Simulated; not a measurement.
**Zn(0001) / 5.0 Å / 1 layer Tc(0001) / 4.5 Å / Zn(0001): current against voltage**

Does scattering inside the middle film matter for Zn(0001) / 5.0 Å / 1 layer Tc(0001) / 4.5 Å / Zn(0001)?

Method: plane-wave DFT, PBE, PAW files; density and current solved under bias between two reservoirs (Landauer), atoms on ideal sites; PAW set dft+soft_1.

### 1. Starting point

The cell holds 21 atoms: 20 Zn and 1 Tc. Its edges and angles: a = 2.665 Å, b = 2.665 Å, c = 68.020 Å, α = 90.0°, β = 90.0°, γ = 120.0°. It derives from Zn and Tc. Regions: left lead, 10 atoms (10 Zn); right lead, 10 atoms (10 Zn); film, 1 atom (1 Tc). Vacuum lies along c.

### 2. With a voltage probe of 25 meV

The density is solved on a 8×8 mesh with one point along the slab's normal, since vacuum closes the cell; the transmission takes a finer 16×16 mesh, because tunnelling weighs small parts of the zone. The current is taken at 300 K, and the energy step of 0.036 eV resolves that Fermi function; the density is filled with the wider smearing of 0.1 eV, which the coarser mesh needs. The outer part of each lead acts as a reservoir. The middle film gets a voltage probe: a level width of 0.025 eV and a Fermi level of its own, at which no net current enters it.

File input.yaml:

```yaml
crystal:
  lattice:
    - [2.6648, 0.0, 0.0]
    - [-1.3324, 2.307784496, 0.0]
    - [0.0, 0.0, 68.0203]
  atoms:
    - { symbol: Zn, position: [0.3333333333, 0.6666666667, 0.1029104547] }
    - { symbol: Zn, position: [0.6666666667, 0.3333333333, 0.1392723937] }
    - { symbol: Zn, position: [0.3333333333, 0.6666666667, 0.1756343327] }
    - { symbol: Zn, position: [0.6666666667, 0.3333333333, 0.2119962717] }
    - { symbol: Zn, position: [0.3333333333, 0.6666666667, 0.2483582107] }
    - { symbol: Zn, position: [0.6666666667, 0.3333333333, 0.2847201497] }
    - { symbol: Zn, position: [0.3333333333, 0.6666666667, 0.3210820887] }
    - { symbol: Zn, position: [0.6666666667, 0.3333333333, 0.3574440277] }
    - { symbol: Zn, position: [0.3333333333, 0.6666666667, 0.3938059667] }
    - { symbol: Zn, position: [0.6666666667, 0.3333333333, 0.4301679058] }
    - { symbol: Tc, position: [0.3333333333, 0.6666666667, 0.5036753734] }
    - { symbol: Zn, position: [0.6666666667, 0.3333333333, 0.5698320942] }
    - { symbol: Zn, position: [0.3333333333, 0.6666666667, 0.6061940333] }
    - { symbol: Zn, position: [0.6666666667, 0.3333333333, 0.6425559723] }
    - { symbol: Zn, position: [0.3333333333, 0.6666666667, 0.6789179113] }
    - { symbol: Zn, position: [0.6666666667, 0.3333333333, 0.7152798503] }
    - { symbol: Zn, position: [0.3333333333, 0.6666666667, 0.7516417893] }
    - { symbol: Zn, position: [0.6666666667, 0.3333333333, 0.7880037283] }
    - { symbol: Zn, position: [0.3333333333, 0.6666666667, 0.8243656673] }
    - { symbol: Zn, position: [0.6666666667, 0.3333333333, 0.8607276063] }
    - { symbol: Zn, position: [0.3333333333, 0.6666666667, 0.8970895453] }
kpoints:
  mp_grid: { grid: [8, 8, 1] }
hamiltonian:
  xc: pbe
  pseudopotentials: { kind: paw, paw: { Zn: "soft_1/Zn.paw" } }
scf:
  occupations: { method: fermi_dirac, width: 0.1 }
  max_iter: 80
output:
  current_voltage:
    leads: [[4, 6], [15, 17]]
    bias: [0.5]
    kmesh: [16, 16]
    de: 0.036
    electrode_ends: [9, 11]
    voltage_probe: { sites: [10, 10], broadening: 0.025 }
  write_potential: true
  write_density: true
  volumetric_format: npy
```

Started as:

```sh
$ dft run input.yaml --threads 4 --pin off --max-ram 15360MiB --backend cpu --events-out ev --progress --plain --runs-dir out
```

Numbers of over 12 decimals in the logs are rounded to 6 here.

What it wrote:

```text
Engine: dft, aarch64-unknown-linux-gnu
Pseudopotentials: kind: paw
Pseudopotential: Zn, paw, valence charge 12, recommended cutoff 420 eV (normal), soft_1/Zn.paw
Pseudopotential: Tc, paw, valence charge 15, recommended cutoff 500 eV (normal), Tc.paw
Functional definition: PBE
  parameter kappa = 0.804
  parameter beta = 0.066725
  exchange = pbe_x(kappa = kappa, mu = beta*pi^2/3)
  correlation = pbe_c(beta = beta)
Crystal: 21 atoms, lattice volume = 418.310 Å³
Basis set: ecut = 500 eV, 10557 PW (Γ)
Bands: 153, of which v1, the nominal top of the filled ones, is band 128 counted from 1 (127 counted from 0)
Symmetry: 6 space group operations
Space group: P3m1 (ITA 156), of the structure as read, at distance tolerance 7.5e-5 Å
k-points: 10 of 64 (time reversal used)
Non-local potential: Zn, projectors of the file, l = 0: 2, l = 1: 2, l = 2: 3, l = 3: 1
Non-local potential: Tc, projectors of the file, l = 0: 3, l = 1: 3, l = 2: 2, l = 3: 2
PAW form: soft (Blöchl's): semilocal exchange-correlation on the pseudo side does not see the compensation charge
PAW one-centre angular grid: Zn, 590 points (default); XC on 64 Gauss nodes
PAW one-centre angular grid: Tc, 590 points (default); XC on 64 Gauss nodes
Initial wavefunctions: pseudopotential atomic-orbital guess
Functional: x = pbe(κ = 0.804, μ = 0.219515), c = pbe(β = 0.066725)
SCF iter   1: F=—  HF=-71787.273607 eV  |F-HF|=—  |Δ(HF+E_count)|=         —  Δρ=9.14e-2  dr2=1.41e3  ethr=3.10e-3  ⟨swp⟩=9.0  Hψ=7557  notcnv=0  defer=59
preconditioner: auto → LDOS  [metal: Δε(μ)=0.023 eV  Ē_g=9.436 eV  σ=0.100 eV  W_gap=0.06  n_scr=54 (ndim 8)  ℏωp=28.5 eV  f_vac=0.198  D(μ)=8.07/eV (n_scr^D=40)  β→1.0]
SCF iter   2: F=—  HF=-71881.004834 eV  |F-HF|=—  |Δ(HF+E_count)|=    9.37e1  Δρ=1.52e-1  dr2=4.63e3  ethr=3.10e-3  ⟨swp⟩=5.1  Hψ=4044  notcnv=0  defer=87  recentre
SCF iter   3: F=—  HF=-71786.833951 eV  |F-HF|=—  |Δ(HF+E_count)|=    9.42e1  Δρ=9.05e-2  dr2=2.24e3  ethr=3.10e-3  ⟨swp⟩=3.2  Hψ=3324  notcnv=0  defer=91
SCF iter   4: F=—  HF=-71779.346091 eV  |F-HF|=—  |Δ(HF+E_count)|=    7.49e0  Δρ=5.55e-2  dr2=6.39e2  ethr=3.10e-3  ⟨swp⟩=2.9  Hψ=2002  notcnv=0  defer=60
SCF iter   5: F=—  HF=-71777.197701 eV  |F-HF|=—  |Δ(HF+E_count)|=    2.15e0  Δρ=4.49e-2  dr2=4.25e2  ethr=3.10e-3  ⟨swp⟩=2.4  Hψ=3186  notcnv=0  defer=48
SCF iter   6: F=—  HF=-71775.806471 eV  |F-HF|=—  |Δ(HF+E_count)|=    1.39e0  Δρ=7.62e-3  dr2=7.48e0  ethr=3.10e-3  ⟨swp⟩=1.7  Hψ=1771  notcnv=0  defer=52
SCF iter   7: F=—  HF=-71775.910574 eV  |F-HF|=—  |Δ(HF+E_count)|=   1.04e-1  Δρ=1.36e-2  dr2=3.35e1  ethr=2.93e-3  ⟨swp⟩=1.8  Hψ=1816  notcnv=0  defer=50  recentre
SCF iter   8: F=—  HF=-71775.746936 eV  |F-HF|=—  |Δ(HF+E_count)|=   1.64e-1  Δρ=3.94e-3  dr2=3.22e0  ethr=2.93e-3  ⟨swp⟩=1.0  Hψ=1760  notcnv=0  defer=51
SCF iter   9: F=—  HF=-71775.742952 eV  |F-HF|=—  |Δ(HF+E_count)|=   3.98e-3  Δρ=3.28e-3  dr2=1.50e0  ethr=1.26e-3  ⟨swp⟩=1.0  Hψ=1583  notcnv=0  defer=64
SCF iter  10: F=—  HF=-71775.739762 eV  |F-HF|=—  |Δ(HF+E_count)|=   3.19e-3  Δρ=2.16e-3  dr2=7.15e-1  ethr=5.86e-4  ⟨swp⟩=1.1  Hψ=1634  notcnv=0  defer=67
SCF iter  11: F=—  HF=-71775.737316 eV  |F-HF|=—  |Δ(HF+E_count)|=   2.45e-3  Δρ=1.16e-3  dr2=2.34e-1  ethr=2.80e-4  ⟨swp⟩=1.0  Hψ=1457  notcnv=0  defer=67
SCF iter  12: F=—  HF=-71775.736264 eV  |F-HF|=—  |Δ(HF+E_count)|=   1.05e-3  Δρ=4.69e-4  dr2=2.76e-2  ethr=9.18e-5  ⟨swp⟩=1.0  Hψ=1457  notcnv=0  defer=67
SCF iter  13: F=—  HF=-71775.735892 eV  |F-HF|=—  |Δ(HF+E_count)|=   3.72e-4  Δρ=1.78e-4  dr2=3.10e-3  ethr=1.08e-5  ⟨swp⟩=1.0  Hψ=1457  notcnv=0  defer=67
SCF iter  14: F=—  HF=-71775.735862 eV  |F-HF|=—  |Δ(HF+E_count)|=   2.97e-5  Δρ=1.29e-4  dr2=5.37e-5  ethr=1.22e-6  ⟨swp⟩=1.9  Hψ=1472  notcnv=0  defer=67
SCF iter  15: F=—  HF=-71775.735831 eV  |F-HF|=—  |Δ(HF+E_count)|=   3.15e-5  Δρ=3.64e-5  dr2=9.12e-5  ethr=2.11e-8  ⟨swp⟩=2.3  Hψ=2872  notcnv=0  defer=67
SCF iter  16: F=—  HF=-71775.735830 eV  |F-HF|=—  |Δ(HF+E_count)|=   7.11e-7  Δρ=9.91e-6  dr2=9.03e-7  ethr=2.11e-8  ⟨swp⟩=1.0  Hψ=1457  notcnv=0  defer=67
SCF iter  17: F=—  HF=-71775.735830 eV  |F-HF|=—  |Δ(HF+E_count)|=   6.78e-8  Δρ=3.40e-6  dr2=3.52e-7  ethr=3.54e-10  ⟨swp⟩=2.3  Hψ=2588  notcnv=0  defer=67
SCF iter  18: F=-71775.735830 eV  HF=-71775.735830 eV  |F-HF|=2.19e-8  |Δ(HF+E_count)|=   3.00e-9  Δρ=1.76e-6  dr2=2.43e-8  ethr=3.92e-11  ⟨swp⟩=12.5  Hψ=7091  notcnv=0
SCF 1 converged in 18 iterations: F = -71775.735830 eV  dr2 = 2.43e-8
  greatest PAW one-centre occupation: 0.990 electrons in one spin orbital (limit 2), on the Tc atom at site 10 (counted from 0), in its partial waves of l = 0
bias +0 V, iteration  1: dr2 4.64e-2 eV, mean Fermi level 7.6697 eV
bias +0 V, iteration  2: dr2 1.04e-3 eV, mean Fermi level 7.6644 eV
bias +0 V, iteration  3: dr2 8.22e-4 eV, mean Fermi level 7.6664 eV
bias +0 V, iteration  4: dr2 5.93e-5 eV, mean Fermi level 7.6660 eV
bias +0 V, iteration  5: dr2 4.55e-6 eV, mean Fermi level 7.6658 eV
bias +0 V, iteration  6: dr2 6.74e-7 eV, mean Fermi level 7.6658 eV
bias +0 V, iteration  7: dr2 2.51e-7 eV, mean Fermi level 7.6658 eV
bias +0 V, iteration  8: dr2 2.16e-8 eV, mean Fermi level 7.6658 eV
transmission: 129 of 1290 steps passed
transmission: 258 of 1290 steps passed
[...]
transmission: 1290 of 1290 steps passed
bias +0.5 V, iteration  1: dr2 6.62e1 eV, mean Fermi level 7.7251 eV
bias +0.5 V, iteration  2: dr2 1.70e1 eV, mean Fermi level 7.6937 eV
bias +0.5 V, iteration  3: dr2 1.53e-1 eV, mean Fermi level 7.6750 eV
bias +0.5 V, iteration  4: dr2 3.85e-2 eV, mean Fermi level 7.6748 eV
bias +0.5 V, iteration  5: dr2 2.43e-3 eV, mean Fermi level 7.6750 eV
bias +0.5 V, iteration  6: dr2 1.83e-4 eV, mean Fermi level 7.6765 eV
bias +0.5 V, iteration  7: dr2 4.63e-5 eV, mean Fermi level 7.6763 eV
bias +0.5 V, iteration  8: dr2 1.83e-6 eV, mean Fermi level 7.6764 eV
bias +0.5 V, iteration  9: dr2 3.67e-7 eV, mean Fermi level 7.6764 eV
bias +0.5 V, iteration 10: dr2 7.23e-8 eV, mean Fermi level 7.6764 eV
transmission: 129 of 1290 steps passed
transmission: 258 of 1290 steps passed
[...]
transmission: 1290 of 1290 steps passed
bias +0.5 V, iteration  1: dr2 8.05e0 eV, mean Fermi level 7.6260 eV
bias +0.5 V, iteration  2: dr2 2.85e-1 eV, mean Fermi level 7.6549 eV
bias +0.5 V, iteration  3: dr2 1.96e-2 eV, mean Fermi level 7.6605 eV
bias +0.5 V, iteration  4: dr2 2.28e-3 eV, mean Fermi level 7.6622 eV
bias +0.5 V, iteration  5: dr2 8.46e-4 eV, mean Fermi level 7.6624 eV
bias +0.5 V, iteration  6: dr2 2.20e-5 eV, mean Fermi level 7.6628 eV
bias +0.5 V, iteration  7: dr2 2.13e-6 eV, mean Fermi level 7.6629 eV
bias +0.5 V, iteration  8: dr2 1.93e-6 eV, mean Fermi level 7.6629 eV
bias +0.5 V, iteration  9: dr2 1.73e-7 eV, mean Fermi level 7.6629 eV
bias +0.5 V, iteration 10: dr2 4.43e-9 eV, mean Fermi level 7.6629 eV
transmission: 129 of 1290 steps passed
transmission: 258 of 1290 steps passed
[...]
transmission: 1290 of 1290 steps passed
bias +0.5 V, iteration  1: dr2 1.53e0 eV, mean Fermi level 7.6876 eV
bias +0.5 V, iteration  2: dr2 1.88e-1 eV, mean Fermi level 7.6767 eV
bias +0.5 V, iteration  3: dr2 1.68e-2 eV, mean Fermi level 7.6686 eV
bias +0.5 V, iteration  4: dr2 6.37e-5 eV, mean Fermi level 7.6703 eV
bias +0.5 V, iteration  5: dr2 1.12e-4 eV, mean Fermi level 7.6705 eV
bias +0.5 V, iteration  6: dr2 4.86e-6 eV, mean Fermi level 7.6704 eV
bias +0.5 V, iteration  7: dr2 3.67e-7 eV, mean Fermi level 7.6704 eV
bias +0.5 V, iteration  8: dr2 6.92e-7 eV, mean Fermi level 7.6704 eV
bias +0.5 V, iteration  9: dr2 5.31e-9 eV, mean Fermi level 7.6703 eV
transmission: 129 of 1290 steps passed
transmission: 258 of 1290 steps passed
[...]
transmission: 1290 of 1290 steps passed
bias +0.5 V, iteration  1: dr2 7.90e-3 eV, mean Fermi level 7.6721 eV
bias +0.5 V, iteration  2: dr2 8.08e-4 eV, mean Fermi level 7.6712 eV
bias +0.5 V, iteration  3: dr2 2.89e-6 eV, mean Fermi level 7.6709 eV
bias +0.5 V, iteration  4: dr2 3.64e-7 eV, mean Fermi level 7.6709 eV
bias +0.5 V, iteration  5: dr2 1.00e-6 eV, mean Fermi level 7.6709 eV
bias +0.5 V, iteration  6: dr2 2.18e-8 eV, mean Fermi level 7.6709 eV
transmission: 129 of 1290 steps passed
transmission: 258 of 1290 steps passed
[...]
transmission: 1290 of 1290 steps passed
bias +0.5 V, iteration  1: dr2 4.34e-3 eV, mean Fermi level 7.6722 eV
bias +0.5 V, iteration  2: dr2 2.87e-4 eV, mean Fermi level 7.6715 eV
bias +0.5 V, iteration  3: dr2 6.48e-6 eV, mean Fermi level 7.6712 eV
bias +0.5 V, iteration  4: dr2 4.03e-7 eV, mean Fermi level 7.6712 eV
bias +0.5 V, iteration  5: dr2 1.60e-7 eV, mean Fermi level 7.6713 eV
bias +0.5 V, iteration  6: dr2 1.03e-8 eV, mean Fermi level 7.6713 eV
transmission: 129 of 1290 steps passed
transmission: 258 of 1290 steps passed
[...]
transmission: 1290 of 1290 steps passed
WARN: The output density's exchange-correlation potential varies sharply where the density is thin. Do not read a vacuum level from v_tot or v_xc, or from such a field of the output density. On a cell that repeats whose density bears no net charge and no dipole along the vacuum's axis use v_es (v_loc + v_h of the components); under efield.dipole_correction with no amplitude use v_es + v_field, which holds any externa [...]
SCF converged after 18 iterations
Free energy (F): -71775.735830 eV
Harris-Foulkes:  -71775.735830 eV  (|F-HF|=2.19e-8)
Internal energy: -71775.470092 eV  (E = F + TS)
E sigma→0 (E₀):  -71775.602961 eV
Entropy (-TS):   -0.265738 eV (-12.654 meV/atom)
Fermi energy:    7.669839 eV
--- Per-component energies (eV) ---
  E_band       = -59.066396
  E_kinetic    = 3554.777162
  E_local      = -276781.816760  (includes V_loc(G=0)·N_el)
  E_nonlocal   = 16642.370445
  E_hartree    = 133157.628174
  E_xc         = -1804.457994
  E_vxc        = -1310.615490  (∫ρ·V_xc dr)
  E_paw        = -41205.028632  (= ΣΔE_a)
  E_vpaw       = -8479.058228  (= ΣTr[D̂ρ^β])
  E_aug_tail   = 0.001533  (compensation charges beyond the density's cutoff)
  E_ewald      = 94661.055980
  E_smearing   = -0.265738  (= −TS)
  E_closure    = 0.000000  (closes the sum)
  Σ components = -71775.735830   (vs F -71775.735830, Δ=0.00e0)
--- Band table (eV; the first three rows and the last of 10) ---
  k-point 0: bands = [... 124 lower, 3.9241, 4.7123, 4.7366, 5.7117, 6.1682, 6.2834, 6.4899, 6.4899, ... 21 higher]
  k-point 1: bands = [... 124 lower, 4.2972, 5.3163, 5.3510, 6.0093, 6.1028, 6.6134, 6.7292, 7.0181, ... 21 higher]
  k-point 2: bands = [... 124 lower, 5.3876, 5.9911, 6.3799, 6.6713, 7.0099, 7.0838, 8.0707, 8.1184, ... 21 higher]
  k-point 9: bands = [... 124 lower, 7.9404, 7.9422, 7.9499, 7.9640, 8.0895, 9.0833, 9.0864, 9.1093, ... 21 higher]
--- Current–voltage curve ---
  leads      : [4, 6] from 7.00 to 29.26 and [15, 17] from 38.76 to 61.02 Å, reservoirs outside 21.17 and 46.85
  electrodes : end at 29.26 and 38.76 Å
  density    : 186 bands, filled at a thermal energy of 1.000e-1 eV; current at 300 K
  bias (V)   current (A)   every other point   every other energy   edges, levels   drop (V)   electrons moved   misfit (meV)   iterations
        +0      0.0000e0            0.0000e0             0.0000e0        0.0000e0     +0.000            0.00e0           57.6   8
      +0.5     1.2767e-6           6.1754e-7            1.2664e-6      3.5919e-12     +0.485           4.70e-3           58.3   41
  At 0 V the conductance is 2.5982e-6 S, 4.2249e13 S/m².
```

The job ended after 12 min (4 threads of Arm Neoverse V2, shared host; peak memory 2.6 GiB; 41 min of CPU time).

The column dr2 measures how far the density is from self-consistency, as an energy; F and HF (Harris–Foulkes) agree once it is small.

This step gave:

```yaml
free_energy: -71775.7358 eV
energy_at_zero_smearing: -71775.6030 eV
fermi_energy: 7.670 eV
conductance_at_0_v: 4.22e13 S/m²
conductance_at_0_v_per_cell: 0.03353 G₀
current_at_0p5_v: 1.28e-6 A
voltage_drop_at_0p5_v: 0.4853 V
cell_area: 6.150 Å²
i_v_at_the_lowest_positive_bias_per_cell: 0.03296 G₀
```

Cell area 6.150 Å². Current through one cell, I against bias:

| bias (V) | current through one cell, I (μA) |
| --- | --- |
| 0.000 | 0 |
| 0.500 | 1.28 |

Curves for up to five of the biases; the window between the two Fermi levels is ±V/2. The transmission per spin, zone mean by energy, zero at the mean Fermi level; read off at these points:

| energy (eV) | 0 V | 0.5 V |
| --- | --- | --- |
| -0.540 | - | 0.0156 |
| -0.504 | - | 0.0178 |
| -0.468 | - | 0.0206 |
| -0.432 | - | 0.0236 |
| -0.396 | - | 0.0262 |
| -0.360 | - | 0.0266 |
| -0.324 | - | 0.0258 |
| -0.288 | 0.0274 | 0.0250 |
| -0.252 | 0.0265 | 0.0250 |
| -0.216 | 0.0266 | 0.0252 |
| -0.180 | 0.0271 | 0.0244 |
| -0.144 | 0.0270 | 0.0228 |
| -0.108 | 0.0263 | 0.0208 |
| -0.072 | 0.0229 | 0.0196 |
| -0.036 | 0.0211 | 0.0204 |
| 0.000 | 0.0225 | 0.0240 |
| 0.036 | 0.0285 | 0.0151 |
| 0.072 | 0.0299 | 0.0157 |
| 0.108 | 0.0224 | 0.0167 |
| 0.144 | 0.0200 | 0.0178 |
| 0.180 | 0.0208 | 0.0199 |
| 0.216 | 0.0237 | 0.0232 |
| 0.252 | 0.0299 | 0.0282 |
| 0.288 | 0.0353 | 0.0314 |
| 0.324 | - | 0.0286 |
| 0.360 | - | 0.0259 |
| 0.396 | - | 0.0215 |
| 0.432 | - | 0.0182 |
| 0.468 | - | 0.0158 |
| 0.504 | - | 0.0139 |
| 0.540 | - | 0.0132 |

Table of open channels of the leads at 0 V, zone mean by energy, zero at the Fermi level:

| energy (eV) | channels left | channels right |
| --- | --- | --- |
| -0.288 | 0.730 | 0.730 |
| -0.252 | 0.730 | 0.730 |
| -0.216 | 0.730 | 0.730 |
| -0.180 | 0.730 | 0.730 |
| -0.144 | 0.730 | 0.730 |
| -0.108 | 0.684 | 0.684 |
| -0.072 | 0.684 | 0.684 |
| -0.036 | 0.684 | 0.684 |
| 0.000 | 0.660 | 0.660 |
| 0.036 | 0.660 | 0.660 |
| 0.072 | 0.660 | 0.660 |
| 0.108 | 0.660 | 0.660 |
| 0.144 | 0.637 | 0.637 |
| 0.180 | 0.637 | 0.637 |
| 0.216 | 0.637 | 0.637 |
| 0.252 | 0.602 | 0.602 |
| 0.288 | 0.566 | 0.566 |

Table of Hartree potential energy less that at 0 V, planar mean, 0.5 V by z:

| z (Å) | Hartree potential energy less that at 0 V, planar mean, 0.5 V (eV) |
| --- | --- |
| 0.0 | -0.00183 |
| 2.5 | 0.114 |
| 5.0 | 0.226 |
| 7.5 | 0.254 |
| 10.0 | 0.255 |
| 12.5 | 0.255 |
| 15.0 | 0.254 |
| 17.5 | 0.251 |
| 20.0 | 0.247 |
| 22.5 | 0.245 |
| 25.0 | 0.239 |
| 27.5 | 0.244 |
| 30.0 | 0.236 |
| 32.5 | -0.0272 |
| 35.0 | -0.0511 |
| 37.5 | -0.203 |
| 40.0 | -0.237 |
| 42.5 | -0.238 |
| 45.0 | -0.240 |
| 47.5 | -0.238 |
| 50.0 | -0.236 |
| 52.5 | -0.240 |
| 55.0 | -0.243 |
| 57.5 | -0.245 |
| 60.0 | -0.242 |
| 62.5 | -0.230 |
| 65.0 | -0.140 |
| 67.5 | -0.0258 |

The biased cycles converged, and the potential of a lead differs from one period to the next by at most 58 meV, more than the few hundredths of an eV wanted.

By hand: at 0.5 V the transmission averages 0.0204 per spin between −V/2 and V/2, so I ≈ G0 T V = 7.748×10⁻⁵ S × 0.0204 × 0.5 V = 7.9e-7 A, against 1.3e-6 A from the program's sum. The listed transmission is the coherent part alone; the rest of the current passes by way of the voltage probe.

(Continued in part 2 of 2.)

[Logs are printed without paths, hosts, clocks, repeated set-up lines and the standing remarks that a program may print on its own settings, such as how far it seeks lower states.]

[Hosts, paths, dates, database ids (printed as entryN), source tags and the programs' standing remarks are cut or masked in the printed files.]
